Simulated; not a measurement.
# GaH3 (model cell, started as ReO3 type): following an unstable mode

Wanted: the energy along a soft mode of GaH3 (model cell, started as ReO3 type) and the structure at the end.

Calculated with an electronic-structure code; DFT LDA, scalar-relativistic, plane waves, PAW.

The structure was built from a prototype and need not be the compound's stable phase.

## (1) The structure

It takes space group Pm-3m (No. 221, cubic). The conventional cell has a = 3.438 Å, b = 3.438 Å, c = 3.438 Å, α = 90.00°, β = 90.00°, γ = 90.00°. Ga has 6 H at 1.72 Å nearest. Nearest to H lie 2 Ga at 1.72 Å. Farther neighbours are not listed.

## (2) Response at finite wavevector

The cell comes from relaxations at this level that are not shown. Stability and thermal properties need the whole zone. Linear response on a 2×2×2 q mesh gives force constants as far as a supercell of that size would.

Input file input.yaml:

```yaml
crystal:
  lattice:
    - [3.4375096482, 0.0, 0.0]
    - [0.0, 3.4375096482, 0.0]
    - [0.0, 0.0, 3.4375096482]
  atoms:
    - { symbol: Ga, position: [0.0, 0.0, 0.0] }
    - { symbol: H, position: [0.5, 0.0, 0.0] }
    - { symbol: H, position: [0.0, 0.5, 0.0] }
    - { symbol: H, position: [0.0, 0.0, 0.5] }
kpoints:
  mp_grid: { grid: [10, 10, 10] }
hamiltonian:
  xc: lda
scf:
  occupations: { method: methfessel_paxton, width: 0.15 }
output:
  eigenvalues: true
phonons:
  method: dfpt
  qmesh: [2, 2, 2]
  temperatures: { t_max: 1000, t_step: 50 }
  qpath:
    path:
      - [[0.0, 0.0, 0.0], [0.0, 0.5, 0.0], [0.5, 0.5, 0.0], [0.0, 0.0, 0.0], [0.5, 0.5, 0.5], [0.0, 0.5, 0.0]]
      - [[0.5, 0.5, 0.5], [0.5, 0.5, 0.0]]
    npoints: 10
```

Launch:

```
$ dft run input.yaml --threads 4 --pin off --max-ram 7168MiB --backend cpu --events-out ev --progress --plain --runs-dir out
```

Numbers of over 12 decimals in the logs are rounded to 6 here.

The log of the run:

```text
Engine: dft, aarch64-unknown-linux-gnu
Pseudopotentials: kind: paw
Pseudopotential: Ga, paw, valence charge 13, recommended cutoff 420 eV (normal), Ga.paw
Pseudopotential: H, paw, valence charge 1, recommended cutoff 420 eV (normal), H.paw
Functional definition: SPW92
  exchange = slater_x
  correlation = pw_c
Crystal: 4 atoms, lattice volume = 40.619 Å³
Basis set: ecut = 420 eV, 751 PW (Γ), exchange–correlation on 48×48×48 points (8 copies of the dense FFT grid, shifted against one another)
Bands: 12, of which v1, the nominal top of the filled ones, is band 8 counted from 1 (7 counted from 0)
Symmetry: 48 space group operations
k-points: 56 of 1000
Non-local potential: Ga, projectors of the file, l = 0: 2, l = 1: 2, l = 2: 3, l = 3: 1
Non-local potential: H, projectors of the file, l = 0: 2, l = 1: 1
PAW form: soft (Blöchl's): semilocal exchange-correlation on the pseudo side does not see the compensation charge
PAW frozen core: Ga, regenerated for the run's functional, and the local potential with it (the file was generated under x = pbe(κ = 0.804, μ = 0.219515), c = pbe(β = 0.066725))
PAW one-centre angular grid: Ga, 590 points (default); XC on 64 Gauss nodes
PAW one-centre angular grid: H, 110 points (default); XC on 64 Gauss nodes
Initial density: superposition of atomic densities (neutral atoms: chi_scale 0, normalization atom), corrected by the library's trained network
Initial wavefunctions: pseudopotential atomic-orbital guess
Functional: x = slater, c = lda
SCF iter   1: F=—  HF=-3752.891585 eV  |F-HF|=—  |Δ(HF+E_count)|=         —  Δρ=1.66e-2  dr2=6.55e-2  ethr=1.77e-3  ⟨swp⟩=4.9  Hψ=3632  notcnv=0
preconditioner: auto → none  [metal: Δε(μ)=0.081 eV  Ē_g=17.168 eV  σ=0.150 eV  W_gap=0.42  n_scr=6 (ndim 8)  ℏωp=23.3 eV  f_vac=0.140  D(μ)=0.41/eV (n_scr^D=0)  sad-step TF]
SCF iter   2: F=—  HF=-3752.874496 eV  |F-HF|=—  |Δ(HF+E_count)|=   1.71e-2  S|Δr|=    0.00e0  Δρ=8.67e-3  dr2=1.99e-2  ethr=4.09e-4  ⟨swp⟩=1.0  Hψ=1120  notcnv=0
SCF iter   3: F=—  HF=-3752.868895 eV  |F-HF|=—  |Δ(HF+E_count)|=   5.60e-3  S|Δr|=    0.00e0  Δρ=8.76e-4  dr2=2.46e-4  ethr=1.24e-4  ⟨swp⟩=2.0  Hψ=835  notcnv=0
SCF iter   4: F=—  HF=-3752.868797 eV  |F-HF|=—  |Δ(HF+E_count)|=   9.79e-5  S|Δr|=    0.00e0  Δρ=5.41e-4  dr2=6.09e-5  ethr=1.54e-6  ⟨swp⟩=2.0  Hψ=1118  notcnv=0
SCF iter   5: F=—  HF=-3752.868782 eV  |F-HF|=—  |Δ(HF+E_count)|=   1.45e-5  S|Δr|=    0.00e0  Δρ=1.47e-4  dr2=5.24e-6  ethr=3.81e-7  ⟨swp⟩=2.0  Hψ=960  notcnv=0
SCF iter   6: F=—  HF=-3752.868774 eV  |F-HF|=—  |Δ(HF+E_count)|=   7.74e-6  S|Δr|=    0.00e0  Δρ=2.58e-5  dr2=2.40e-7  ethr=3.28e-8  ⟨swp⟩=2.0  Hψ=977  notcnv=0
SCF iter   7: F=—  HF=-3752.868781 eV  |F-HF|=—  |Δ(HF+E_count)|=   6.79e-6  S|Δr|=    0.00e0  Δρ=3.45e-6  dr2=3.01e-9  ethr=1.50e-9  ⟨swp⟩=2.0  Hψ=1117  notcnv=0
SCF iter   8: F=—  HF=-3752.868781 eV  |F-HF|=—  |Δ(HF+E_count)|=   1.11e-9  S|Δr|=    0.00e0  Δρ=2.13e-7  dr2=1.11e-11  ethr=1.88e-11  ⟨swp⟩=2.1  Hψ=1097  notcnv=0
SCF iter   9: F=-3752.868781 eV  HF=-3752.868781 eV  |F-HF|=1.36e-12  |Δ(HF+E_count)|=  4.55e-12  S|Δr|=    0.00e0  Δρ=1.36e-8  dr2=3.90e-14  ethr=1.00e-12  ⟨swp⟩=5.1  Hψ=2566  notcnv=0
SCF 1 converged in 9 iterations: F = -3752.868781 eV  dr2 = 3.90e-14
  greatest PAW one-centre occupation: 0.995 electrons in one spin orbital (limit 2), on the Ga atom at site 0 (counted from 0), in its partial waves of l = 2
Initial density: read from a saved state, or passed on in memory by an earlier SCF of this step, an earlier step, the calling program or the single point that the run made first
iter 1 solved again at ethr=3.09e-7 eV; its pass at ethr=3.10e-3 eV (dr2=4.94e-5 eV) is discarded
SCF iter   1: F=—  HF=-3752.868783 eV  |F-HF|=—  |Δ(HF+E_count)|=         —  Δρ=6.83e-7  dr2=1.44e-10  ethr=3.09e-7  ⟨swp⟩=2.6  Hψ=5275  notcnv=0
eigensolver tolerance schedule: the retry pair's looser diagonalisation over-reported the residual by 341948.60 of it (diagonalisation noise at an unbounded share of the residual, at the tolerance the schedule requests for it); recorded, not acted on — ethr = c·dr2/N_el stays at c = 1.0e-1
preconditioner: auto → none  [metal: Δε(μ)=0.079 eV  Ē_g=17.121 eV  σ=0.150 eV  W_gap=0.40  n_scr=6 (ndim 8)  ℏωp=23.3 eV  f_vac=0.119  D(μ)=0.61/eV (n_scr^D=0)]
SCF iter   2: F=—  HF=-3752.868781 eV  |F-HF|=—  |Δ(HF+E_count)|=   1.47e-6  S|Δr|=    0.00e0  Δρ=6.56e-7  dr2=1.42e-10  ethr=1.00e-12  ⟨swp⟩=3.6  Hψ=1548  notcnv=0
SCF iter   3: F=—  HF=-3752.868781 eV  |F-HF|=—  |Δ(HF+E_count)|=  7.64e-11  S|Δr|=    0.00e0  Δρ=3.10e-7  dr2=3.25e-11  ethr=1.00e-12  ⟨swp⟩=2.1  Hψ=966  notcnv=0
SCF iter   4: F=—  HF=-3752.868781 eV  |F-HF|=—  |Δ(HF+E_count)|=  7.28e-12  S|Δr|=    0.00e0  Δρ=1.97e-7  dr2=1.25e-11  ethr=1.00e-12  ⟨swp⟩=1.0  Hψ=672  notcnv=0
SCF iter   5: F=-3752.868781 eV  HF=-3752.868781 eV  |F-HF|=4.55e-12  |Δ(HF+E_count)|=  4.55e-12  S|Δr|=    0.00e0  Δρ=1.01e-7  dr2=3.17e-12  ethr=1.00e-12  ⟨swp⟩=2.0  Hψ=1343  notcnv=0
SCF 2 converged in 5 iterations: F = -3752.868781 eV  dr2 = 3.17e-12
phonons: the bands overlap, so this run is a metal and interpolates without the dipole-dipole term. If the crystal is really an insulator or semiconductor, its LO-TO splitting is missing
NSCF: frozen V_eff on 56 k-points
NSCF: frozen V_eff on 216 k-points
DFPT response loops at q = (0, 0, 0) (fractional): preconditioner auto → Kerker (q_TF=auto, 2.336 Å⁻¹) (partly filled bands, converged f_vac=0.119); β = 1.00, the filter's whole step (`scf.mixing.beta` (0.50) is not read by the response loops under this deck's `scf.mixing.preconditioner`; to damp them name `kerker` or `kerker_dos`, under which they read `scf.mixing.beta`, and type it under 1.00, their step now; both keys bind the ground state too); Broyden in place of MSR1
NSCF: frozen V_eff on 432 k-points
DFPT response loops at q = (0, 0, -0.5) (fractional): mixed as the last ones told, above
NSCF: frozen V_eff on 432 k-points
DFPT response loops at q = (0, -0.5, -0.5) (fractional): mixed as the last ones told, above
NSCF: frozen V_eff on 432 k-points
DFPT response loops at q = (-0.5, -0.5, -0.5) (fractional): mixed as the last ones told, above
SCF converged after 9 iterations
Stability not checked: this state was not tested for a lower state beside it, because cold or Methfessel-Paxton smearing, or corrected tetrahedra, fill the levels in a way that the test cannot read (fill_not_monotonic; see scf.lower_state_search)
Free energy (F): -3752.868781 eV
Harris-Foulkes:  -3752.868781 eV  (|F-HF|=1.36e-12)
Internal energy: -3752.869206 eV  (E = F + TS)
E sigma→0 (E₀):  -3752.868887 eV
Entropy (-TS):   0.000425 eV (0.106 meV/atom)
Fermi energy:    2.677622 eV
--- Per-component energies (eV) ---
  E_band       = -130.667089
  E_kinetic    = 155.542334
  E_local      = -2365.166145  (includes V_loc(G=0)·N_el)
  E_nonlocal   = 431.042380
  E_hartree    = 1078.046407
  E_xc         = -94.610916
  E_vxc        = -92.313161  (∫ρ·V_xc dr)
  E_paw        = -1914.312936  (= ΣΔE_a)
  E_vpaw       = -415.861394  (= ΣTr[D̂ρ^β])
  E_aug_tail   = -0.003922  (compensation charges beyond the density's cutoff)
  E_ewald      = -1045.134887
  E_core_change = 1.728480  (= ΣΔE_core)
  E_smearing   = 0.000425  (= −TS)
  E_closure    = -0.000000  (closes the sum)
  Σ components = -3752.868781   (vs F -3752.868781, Δ=0.00e0)
--- Band table (eV; the first three rows and the last of 56) ---
  k-point 0: bands = [... 4 lower, -11.7468, -7.6830, 3.0475, 3.0475, 6.7330, 6.7330, 6.7330, 10.4778]
  k-point 1: bands = [... 4 lower, -11.7466, -7.5783, 2.2120, 3.0815, 6.8274, 6.8274, 7.2538, 11.0709]
  k-point 2: bands = [... 4 lower, -11.7461, -7.2675, 0.6359, 3.1742, 7.0944, 7.0944, 8.0274, 12.6381]
  k-point 55: bands = [... 4 lower, -11.8042, -1.4046, -1.4046, -1.4046, -0.0864, 8.4196, 8.4196, 8.4196]
--- Phonons (Γ-DFPT): 3 representative perturbations + reference (Σ response iterations 11) ---
  ASR residual: 2.723e-6 → 0.000e0 eV/Å²; symmetrization residual: 1.768e-6 eV/Å²
  ASR residual per site (eV/Å²): 2.72e-6 1.02e-6 1.02e-6 1.02e-6
  Γ frequencies (cm⁻¹): 0.00 0.00 0.00 345.44 345.44 345.44 473.17 473.17 473.17 1674.14 1674.14 1674.14
--- Phonons (arbitrary-q DFPT): 4 irreducible q on the 2×2×2 mesh ---
  q = [0.0000, 0.0000, 0.0000] (star 1, of the zone-centre solve; hermiticity 3.64e-7, symmetrization 8.51e-13): -0.00 -0.00 0.00 345.44 345.44 345.44 473.17 473.17 473.17 1674.14 1674.14 1674.14
  q = [0.0000, 0.0000, -0.5000] (star 3, 7 solved perturbations in 1332 linear systems a pass and spin channel, the states on 216 of 1000 k-point pairs; hermiticity 1.75e-7, symmetrization 6.77e-11): 61.65 61.65 222.18 414.04 414.04 503.09 601.55 601.55 645.87 1511.32 1656.59 1656.59
  q = [0.0000, -0.5000, -0.5000] (star 3, 7 solved perturbations in 1332 linear systems a pass and spin channel, the states on 216 of 1000 k-point pairs; hermiticity 1.88e-7, symmetrization 4.65e-10): -121.25 74.26 228.87 228.87 580.01 580.01 606.59 606.59 797.84 1038.25 1638.35 1741.67
  q = [-0.5000, -0.5000, -0.5000] (star 1, 3 solved perturbations in 468 linear systems a pass and spin channel, the states on 216 of 1000 k-point pairs; hermiticity 1.73e-9, symmetrization 8.65e-10): -69.40 -69.40 -69.40 246.36 246.36 246.36 762.39 762.39 762.39 1277.46 1277.46 1835.87
  sum rule: each row above includes the acoustic sum rule's correction from the zone centre's row sums; it moved no ω² by more than (0.53 cm⁻¹)²
  mesh force constants: q→R imaginary residual 3.21e-43; ASR residual 2.723e-6 → 0.000e0 eV/Å²; symmetrization residual 1.421e-14 eV/Å²
  interpolated dispersion: 62 rows × 12 modes
  density of states and harmonic sums: on the 18×18×18 q-mesh, interpolated from the force constants of a 2×2×2 supercell (no non-analytic term)
  largest difference from the sums on the solved wave vectors: F 1.22e-1 eV, S 2.14e-4 and C_V 9.20e-5 eV/K
  zero-point energy: 0.508221 eV/cell   skipped modes (ω ≤ 0): 28, of them read as no rigid motion or as one in doubt: 25 (5.658e-2 modes/cell left out, lowest -121.25 cm⁻¹)   left out of the sums: 4.76e-3 of the cell's modes: C_V's classical limit lies that fraction below 3 k_B per atom; for a crystal, a wire or a layer, F and S can be off by more, and a phonons.interpolated_qmesh denser along its periods is the remedy for the sampling
```

It took 29 s on 4 threads of Arm Neoverse V2, shared host; peak memory 0.55 GiB.

This step gave:

```yaml
volume_per_atom: 10.15 Å³
gap_on_the_k_mesh: 0 eV
sum_rule_residual_before_enforcement: 2.72e-6 eV/Å²
lowest_frequency_on_the_path: -121.2 cm⁻¹
point_group: m-3m
highest_frequency_on_the_path_or_at_a_solved_wavevector: 1836 cm⁻¹
highest_optical_mode_at_the_zone_centre_no_lo_to_term: 1674 cm⁻¹
lowest_optical_zone_centre_mode: 345.4 cm⁻¹
lowest_mode_on_the_q_mesh_acoustic_modes_at_gamma_apart: -121.2 cm⁻¹
```

Frequencies (cm⁻¹) solved at each irreducible wavevector; negative means imaginary. Frequencies by wavevector, by row:

| q in reciprocal lattice units | star | mode 1 | mode 2 | mode 3 | mode 4 | mode 10 | mode 11 | mode 12 |
| --- | --- | --- | --- | --- | --- | --- | --- | --- |
| 0 0 0 | 1 | 0 | 0 | 0 | 345.4 | 1674 | 1674 | 1674 |
| 0 0 -0.5 | 3 | 61.6 | 61.6 | 222.2 | 414 | 1511 | 1657 | 1657 |
| 0 -0.5 -0.5 | 3 | -121.2 | 74.3 | 228.9 | 228.9 | 1038 | 1638 | 1742 |
| -0.5 -0.5 -0.5 | 1 | -69.4 | -69.4 | -69.4 | 246.4 | 1278 | 1278 | 1836 |

Interpolated from a 2×2×2 q mesh, rough between the solved points. The phonon branches at the labelled points (cm⁻¹):

| point | branch 1 | branch 2 | branch 3 | branch 4 | branch 9 | branch 10 | branch 11 | branch 12 |
| --- | --- | --- | --- | --- | --- | --- | --- | --- |
| Γ | 0 | 0 | 0 | 345 | 473 | 1674 | 1674 | 1674 |
| halfway | 49 | 49 | 153 | 397 | 528 | 1598 | 1666 | 1666 |
| X | 62 | 62 | 222 | 414 | 646 | 1511 | 1657 | 1657 |
| halfway | 70 | 159 | 221 | 307 | 753 | 1265 | 1648 | 1727 |
| M | -121 | 74 | 229 | 229 | 798 | 1038 | 1638 | 1742 |
| halfway | 62 | 137 | 167 | 356 | 676 | 1419 | 1657 | 1720 |
| Γ | 0 | 0 | 0 | 345 | 473 | 1674 | 1674 | 1674 |
| halfway | 150 | 150 | 176 | 361 | 676 | 1441 | 1441 | 1795 |
| R | -69 | -69 | -69 | 246 | 762 | 1278 | 1278 | 1836 |
| halfway | 163 | 174 | 222 | 289 | 751 | 1270 | 1463 | 1805 |
| X | 62 | 62 | 222 | 414 | 646 | 1511 | 1657 | 1657 |
| jump to R | -69 | -69 | -69 | 246 | 762 | 1278 | 1278 | 1836 |
| halfway | -99 | 179 | 230 | 230 | 780 | 1164 | 1434 | 1818 |
| M | -121 | 74 | 229 | 229 | 798 | 1038 | 1638 | 1742 |

Symmetry leaves 4 wavevectors to solve. The lowest mode among them, the acoustic zeros apart, lies at q = (0, -0.5, -0.5) and is imaginary, 121.2i cm⁻¹, so the energy falls along it.

## (3) The mode frozen in, largest atomic shift 0 Å

The mode followed lies at q = (-0.5, -0.5, -0.5) with frequency 69.4i cm⁻¹ and is 3-fold degenerate, one of the unstable modes though not the softest. At small amplitude the distorted cell has space group no. 167 by a symmetry search on the positions. The undistorted cell that holds it gives the zero of energy on the same k mesh.

System of this step: GaH3 (model cell, started as ReO3 type). Symmetry: Pm-3m, No. 221, cubic system. The conventional cell has a = 3.438 Å, b = 3.438 Å, c = 3.438 Å, α = 90.00°, β = 90.00°, γ = 90.00°. Nearest to Ga lie 6 H at 1.72 Å. Nearest to H lie 2 Ga at 1.72 Å. Farther neighbours are not listed.

Input file input.yaml:

```yaml
crystal:
  lattice:
    - [3.4375096482, 3.4375096482, 0.0]
    - [3.4375096482, 0.0, 3.4375096482]
    - [3.4375096482, 0.0, -3.4375096482]
  atoms:
    - { symbol: Ga, position: [0.0, 0.0, 0.0] }
    - { symbol: Ga, position: [0.0, 0.5, 0.5] }
    - { symbol: H, position: [0.0, 0.75, 0.75] }
    - { symbol: H, position: [0.0, 0.25, 0.25] }
    - { symbol: H, position: [0.5, 0.75, 0.75] }
    - { symbol: H, position: [0.5, 0.25, 0.25] }
    - { symbol: H, position: [0.0, 0.75, 0.25] }
    - { symbol: H, position: [0.0, 0.25, 0.75] }
kpoints:
  mp_grid: { grid: [10, 10, 10] }
hamiltonian:
  xc: lda
scf:
  occupations: { method: methfessel_paxton, width: 0.15 }
output:
  forces: true
  stress: true
  eigenvalues: true
```

The log of the run:

```text
[...]
Crystal: 8 atoms, lattice volume = 81.238 Å³
Basis set: ecut = 420 eV, 1591 PW (Γ)
Bands: 24, of which v1, the nominal top of the filled ones, is band 16 counted from 1 (15 counted from 0)
Symmetry: 96 space group operations
[...]
k-points: 47 of 1000
[...]
k-point 0: bands = [... 12 lower, -1.4038, -1.4038, -0.0921, 3.0497, 3.0497, 6.7302, 6.7302, 6.7302, ... 4 higher]
  k-point 1: bands = [... 12 lower, -1.3499, -1.3499, 0.5586, 2.7220, 2.7220, 6.4441, 7.1834, 7.1834, ... 4 higher]
  k-point 2: bands = [... 12 lower, -1.1887, -1.1887, 1.5520, 2.0247, 2.0247, 5.8316, 8.2049, 8.2516, ... 4 higher]
  k-point 46: bands = [... 12 lower, -2.5411, -2.3134, 0.0486, 1.5510, 7.5856, 7.9197, 8.1228, 8.3627, ... 4 higher]
[key lines of the parts left out:]
SCF converged after 7 iterations
Free energy (F): -7505.760883 eV
Fermi energy:    2.785667 eV
P = ⅓ Tr σ = -0.1224 GPa (-1.224 kbar)
```

Wall time 1.3 s (4 threads); peak memory 0.38 GiB.

This step gave:

```yaml
pressure: -0.1224 GPa
energy_from_the_undistorted_cell: 0 meV/atom
```

The run ends at a pressure of -0.12 GPa.

## (4) The mode frozen in, largest atomic shift 0.08 Å

The atoms are moved along the unstable eigenvector, the largest shift by 0.08 Å, with the cell fixed.

input.yaml, the sections that differ from step 3:

```yaml
crystal:
  lattice:
    - [3.4375096482, 3.4375096482, 0.0]
    - [3.4375096482, 0.0, 3.4375096482]
    - [3.4375096482, 0.0, -3.4375096482]
  atoms:
    - { symbol: Ga, position: [0.0, 0.0, 0.0] }
    - { symbol: Ga, position: [0.0, 0.5, 0.5] }
    - { symbol: H, position: [0.0164562571, 0.75, 0.7335437429] }
    - { symbol: H, position: [-0.0164562571, 0.25, 0.2664562571] }
    - { symbol: H, position: [0.5, 0.7664562571, 0.75] }
    - { symbol: H, position: [0.5, 0.2335437429, 0.25] }
    - { symbol: H, position: [0.0164562571, 0.7335437429, 0.2335437429] }
    - { symbol: H, position: [-0.0164562571, 0.2664562571, 0.7664562571] }
# kpoints, hamiltonian, scf, output: as in step 3
```

The log of the run:

```text
[...]
Crystal: 8 atoms, lattice volume = 81.238 Å³
Basis set: ecut = 420 eV, 1591 PW (Γ)
Bands: 24, of which v1, the nominal top of the filled ones, is band 16 counted from 1 (15 counted from 0)
Symmetry: 12 space group operations
[...]
k-points: 116 of 1000
[...]
k-point 0: bands = [... 12 lower, -1.3924, -1.3845, -0.0870, 3.0311, 3.0311, 6.7197, 6.7197, 6.7373, ... 4 higher]
  k-point 1: bands = [... 12 lower, -1.3392, -1.3320, 0.5637, 2.7068, 2.7098, 6.4355, 7.1634, 7.1713, ... 4 higher]
  k-point 2: bands = [... 12 lower, -1.1794, -1.1718, 1.5537, 2.0159, 2.0216, 5.8231, 8.0819, 8.1750, ... 4 higher]
  k-point 115: bands = [... 12 lower, -0.0347, -0.0347, -0.0347, -0.0347, 3.9240, 3.9240, 10.0330, 10.0330, ... 4 higher]
[key lines of the parts left out:]
SCF converged after 7 iterations
Free energy (F): -7505.761323 eV
Fermi energy:    2.772022 eV
P = ⅓ Tr σ = -0.2923 GPa (-2.923 kbar)
```

The job ended after 2.8 s (4 threads; peak memory 0.46 GiB; 10 s of CPU time).

Numbers from this step:

| Item | Value |
| --- | --- |
| pressure | -0.2923 GPa |
| energy from the undistorted cell | -0.056 meV/atom |

The energy, extrapolated to zero smearing, is -0.06 meV/atom against the undistorted cell.

The run ends at a pressure of -0.29 GPa, with forces up to 0.0011 eV/Å.

## (5) Energy along the mode, all amplitudes (two of the runs are shown above)

An imaginary frequency means negative curvature, so the energy should fall and then rise again as anharmonic terms take over.

Numbers from this step:

| Item | Value |
| --- | --- |
| depth at the lowest point sampled | 0.056 meV/atom |
| largest atomic shift at that point | 0.08 Å |

The energy from the parent by largest atomic shift:

| largest atomic shift (Å) | energy from the parent (meV/atom) |
| --- | --- |
| 0.000 | 0 |
| 0.040 | -0.018 |
| 0.080 | -0.056 |
| 0.140 | -0.037 |
| 0.220 | 0.605 |
| 0.320 | 3.68 |
| 0.450 | 14.5 |

Displacement at unit largest shift by atom:

| atom | x (Å) | y (Å) | z (Å) | size |
| --- | --- | --- | --- | --- |
| Ga1 | 0.000 | 0.000 | 0.000 | 0.000 |
| Ga2 | 0.000 | 0.000 | 0.000 | 0.000 |
| H3 | 0.000 | 0.707 | 0.707 | 1.000 |
| H4 | 0.000 | -0.707 | -0.707 | 1.000 |
| H5 | 0.707 | 0.000 | 0.707 | 1.000 |
| H6 | -0.707 | 0.000 | -0.707 | 1.000 |
| H7 | -0.707 | 0.707 | 0.000 | 1.000 |
| H8 | 0.707 | -0.707 | 0.000 | 1.000 |

The lowest of the steps tried is at 0.08 Å, 0.056 meV/atom below the parent; the bottom of the well need not coincide with a step.

(Part 1 of 2 ends here.)

[Logs are printed without paths, hosts, clocks, repeated set-up lines and the standing remarks that a program may print on its own settings, such as how far it seeks lower states.]

[Hosts, paths, dates, database ids (printed as entryN), source tags and the programs' standing remarks are cut or masked in the printed files.]
